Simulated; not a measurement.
# Scatterers in a linear Na chain, part 6 of 6

Aim: how strongly do single defects scatter electrons in this chain?

DFT LDA, plane waves, PAW; relaxation of a chain's period (the session's first sound run).

So far, conductance of the junction (G₀): step 5 (transmission between the leads, 13 atoms, spin none) 0.999; step 8 (transmission between the leads, 14 atoms, spin none) 0.304; step 11 (transmission, 12 atoms, spin collinear) 0.929.

### Step 13. The same system on other settings: basis.ecutwfc = "40.4 Ry"

This step: DFT LDA, plane waves, PAW; transmission of a junction in a chain; changed: basis.ecutwfc = "40.4 Ry".

System of this step: linear Na chain, Li placed at the side, top site. The cell holds 13 atoms: 12 Na and 1 Li. Its edges and angles: a = 7.500 Å, b = 7.500 Å, c = 39.117 Å, α = 90.0°, β = 90.0°, γ = 90.0°. Regions: held atoms, 7 atoms (7 Na); free atoms, 6 atoms (5 Na and 1 Li). Vacuum lies along a. The structure's axis is c.

The atoms of the transmission run (Li placed at the side, top site) are kept and the input is varied, to see whether the result depends on it. The ELF is not written this time.

The input, input.yaml:

```yaml
crystal:
  lattice:
    - [7.5, 0.0, 0.0]
    - [0.0, 7.5, 0.0]
    - [0.0, 0.0, 39.1168365149]
  atoms:
    - { symbol: Na, position: [0.5, 0.5, 0.0] }
    - { symbol: Na, position: [0.5, 0.5, 0.083333333] }
    - { symbol: Na, position: [0.5, 0.5, 0.166666667] }
    - { symbol: Na, position: [0.5, 0.5, 0.25] }
    - { symbol: Na, position: [0.5, 0.3808042205, 0.3374176971] }
    - { symbol: Na, position: [0.5, 0.6386704689, 0.4138891934] }
    - { symbol: Na, position: [0.5, 0.3821894363, 0.5] }
    - { symbol: Na, position: [0.5, 0.6386704689, 0.5861108066] }
    - { symbol: Na, position: [0.5, 0.3808042205, 0.6625823029] }
    - { symbol: Na, position: [0.5, 0.5, 0.75] }
    - { symbol: Na, position: [0.5, 0.5, 0.833333333] }
    - { symbol: Na, position: [0.5, 0.5, 0.916666667] }
    - { symbol: Li, position: [0.5, 0.7918409549, 0.5] }
kpoints:
  mp_grid: { grid: [1, 1, 4] }
scf:
  occupations: { method: fermi_dirac, width: 0.05 }
hamiltonian:
  xc: lda
output:
  transmission:
    e_range: [-2, 2]
    de: 0.035
    kmesh: [1, 1]
    reduced_basis: true
    leads: [[11, 0]]
  dos: { projected: true, e_range: [-4, 3] }
  write_potential: true
  write_density: true
  volumetric_format: npy
basis:
  ecutwfc: "40.4 Ry"
```

The run is started by

```
> dft run input.yaml --threads 4 --pin off --max-ram 8192MiB --backend cpu --events-out ev --progress --plain --runs-dir out
```

Numbers of over 12 decimals in the logs are rounded to 6 here.

What it wrote:

```text
[...]
Crystal: 13 atoms, lattice volume = 2200.322 Å³
Basis set: ecut = 549.670002 eV, 64493 PW (Γ)
Bands: 69, of which v1, the nominal top of the filled ones, is band 56 counted from 1 (55 counted from 0)
Symmetry: 4 space group operations
[...]
k-points: 3 of 4
[...]
SCF iter   1: F=—  HF=-17794.143758 eV  |F-HF|=—  |Δ(HF+E_count)|=         —  Δρ=3.09e-3  dr2=3.21e0  ethr=1.77e-3  ⟨swp⟩=19.7  Hψ=1302  notcnv=0  defer=3
[...]
SCF iter   8: F=-17793.903183 eV  HF=-17793.903183 eV  |F-HF|=3.97e-8  |Δ(HF+E_count)|=   1.04e-7  Δρ=1.12e-6  dr2=4.44e-8  ethr=9.01e-11  ⟨swp⟩=23.3  Hψ=1136  notcnv=0
SCF 1 converged in 8 iterations: F = -17793.903183 eV  dr2 = 4.44e-8
[...]
transmission: 56 of 336 steps passed
transmission: 112 of 336 steps passed
[...]
transmission: 336 of 336 steps passed
SCF converged after 8 iterations
Free energy (F): -17793.903183 eV
[...]
Internal energy: -17793.847824 eV  (E = F + TS)
E sigma→0 (E₀):  -17793.875504 eV
Entropy (-TS):   -0.055359 eV (-4.258 meV/atom)
Fermi energy:    -2.141562 eV
[...]
--- Band table (eV) ---
  k-point 0: bands = [... 52 lower, -2.7599, -2.7436, -2.2952, -2.2835, -1.6806, -1.5904, -1.2150, -0.8808, ... 9 higher]
  k-point 1: bands = [... 52 lower, -2.8348, -2.6551, -2.4238, -2.1433, -1.8194, -1.4446, -1.2159, -1.0267, ... 9 higher]
  k-point 2: bands = [... 52 lower, -2.8996, -2.5466, -2.5451, -1.9961, -1.9757, -1.2984, -1.2298, -1.1648, ... 9 higher]
--- Transmission ---
  basis      : 657 plane waves across, 56 finite elements along
  points     : 1, standing for a mesh of 1 x 1
[...]
filled         : 1.1 meV under the level at which it is neutral
    channels       : 1.000000e0 a spin
[...]
junction   : crystal 0 to crystal 0, 1.63 to 37.49 Å
    transmission   : 9.997270e-1 a spin
[...]
conductance    : 1.3764e14 S/m² at 300 K (1.3763e14 on every other energy)
[...]
resistance     : 5.8036e-6 Ω µm² beyond half of each lead's own
```

Elapsed: 32 s, on 4 threads of Intel Xeon Platinum 8488C (Sapphire Rapids), shared host; peak memory 2.9 GiB.

This step gave:

- energy at zero smearing: -17793.8755 eV
- transmission at the energy nearest the Fermi level, one spin: 0.9997
- step of the lead's Hamiltonian: 14.5 meV
- conductance of the junction: 0.9992 G₀

Transmission, one spin against energy, zero at the Fermi level:

| energy (eV) | transmission, one spin |
| --- | --- |
| -2.00 | 0 |
| -1.90 | 0 |
| -1.79 | 0 |
| -1.69 | 0 |
| -1.58 | 0 |
| -1.48 | 0 |
| -1.37 | 0 |
| -1.23 | 0 |
| -1.12 | 0 |
| -1.02 | 0 |
| -0.92 | 0 |
| -0.81 | 0.996 |
| -0.70 | 0.973 |
| -0.60 | 0.982 |
| -0.49 | 0.997 |
| -0.42 | 1.000 |
| -0.39 | 1.000 |
| -0.28 | 0.997 |
| -0.18 | 0.995 |
| -0.07 | 0.998 |
| -0.01 | 1.000 |
| 0.07 | 0.999 |
| 0.17 | 0.988 |
| 0.28 | 0.958 |
| 0.38 | 0.916 |
| 0.48 | 0.871 |
| 0.59 | 0.836 |
| 0.69 | 0.818 |
| 0.80 | 0.820 |
| 0.91 | 0.903 |
| 1.01 | 0.804 |
| 1.11 | 0.850 |
| 1.22 | 0.921 |
| 1.25 | 0.996 |
| 1.36 | 0.807 |
| 1.47 | 0.841 |
| 1.50 | 0.842 |
| 1.57 | 0.834 |
| 1.68 | 0.797 |
| 1.78 | 0.718 |
| 1.89 | 0.587 |
| 1.99 | 0.405 |

Open channels of the lead, one spin against energy, zero at the Fermi level:

| energy (eV) | open channels of the lead, one spin |
| --- | --- |
| -2.00 | 0 |
| -1.90 | 0 |
| -1.79 | 0 |
| -1.69 | 0 |
| -1.58 | 0 |
| -1.48 | 0 |
| -1.37 | 0 |
| -1.23 | 0 |
| -1.12 | 0 |
| -1.02 | 0 |
| -0.92 | 0 |
| -0.81 | 1 |
| -0.70 | 1 |
| -0.60 | 1 |
| -0.49 | 1 |
| -0.39 | 1 |
| -0.28 | 1 |
| -0.18 | 1 |
| -0.07 | 1 |
| -0.01 | 1 |
| 0.07 | 1 |
| 0.17 | 1 |
| 0.28 | 1 |
| 0.38 | 1 |
| 0.48 | 1 |
| 0.59 | 1 |
| 0.69 | 1 |
| 0.80 | 1 |
| 0.91 | 1 |
| 1.01 | 1 |
| 1.11 | 1 |
| 1.22 | 1 |
| 1.36 | 1 |
| 1.47 | 1 |
| 1.57 | 1 |
| 1.68 | 1 |
| 1.78 | 1 |
| 1.89 | 1 |
| 1.99 | 1 |

It took 32 s against 20 s for the run it varies, and the conductance is 0.999 G₀ against 0.999 G₀.

The transmission at the energy nearest the Fermi level, one spin, channels at the energy nearest the Fermi level, one spin, step of the lead's Hamiltonian and conductance of the junction stay within 0.2 % plus 0.001 of the run it varies.

### Step 14. Results

| Item | Value |
| --- | --- |
| conductance of the perfect wire | 1.000 G₀ |
| conductance, Li placed at the side, top site | 0.999 G₀ |
| thermopower, Li placed at the side, top site | -0.0133 μV/K |
| conductance, HH set into the chain | 0.304 G₀ |
| thermopower, HH set into the chain | -0.733 μV/K |
| conductance, one Na replaced by La | 0.929 G₀ |
| thermopower, one Na replaced by La | 0.0653 μV/K |

What this shows: The lowest conductance comes with HH set into the chain (0.304 G₀) and the highest with Li placed at the side, top site (0.999 G₀). With Li placed at the side, top site, 100 % of the conductance of that run's own lead (1.000 G₀) is left, so it scatters little at the Fermi level. With HH set into the chain, 30 % of the conductance of that run's own lead (1.000 G₀) is left. With one Na replaced by La, 93 % of the conductance of that run's own lead (1.000 G₀) is left, so it scatters little at the Fermi level. Transport is coherent and elastic here: the atoms are frozen, so scattering by vibrations plays no part. With Li placed at the side, top site several atoms of the wire itself moved far in the relaxation, so the changed stretch between the held leads may scatter as well as the defect. Adsorbates are named by the site where they were placed; the distances after each relaxation show where they ended. Spin-orbit coupling is left out, which matters for the bands of heavy atoms. No search over magnetic orders was made; another may lie lower. The box is narrow for bonds this long, so the chain feels its sideways images. A cell with an odd number of electrons ran without spin; a level of the scatterer near the Fermi level could split if spin were allowed. The program marked the mesh across the current as unconverged (a run): one point across may be too few, as where atoms come near their images or a face has no vacuum. The lead's cell of one atom keeps the chain straight and evenly spaced; a zigzag or dimerised form may lie lower.

[Logs are printed without paths, hosts, clocks, repeated set-up lines and the standing remarks that a program may print on its own settings, such as how far it seeks lower states.]

[Hosts, paths, dates, database ids (printed as entryN), source tags and the programs' standing remarks are cut or masked in the printed files.]
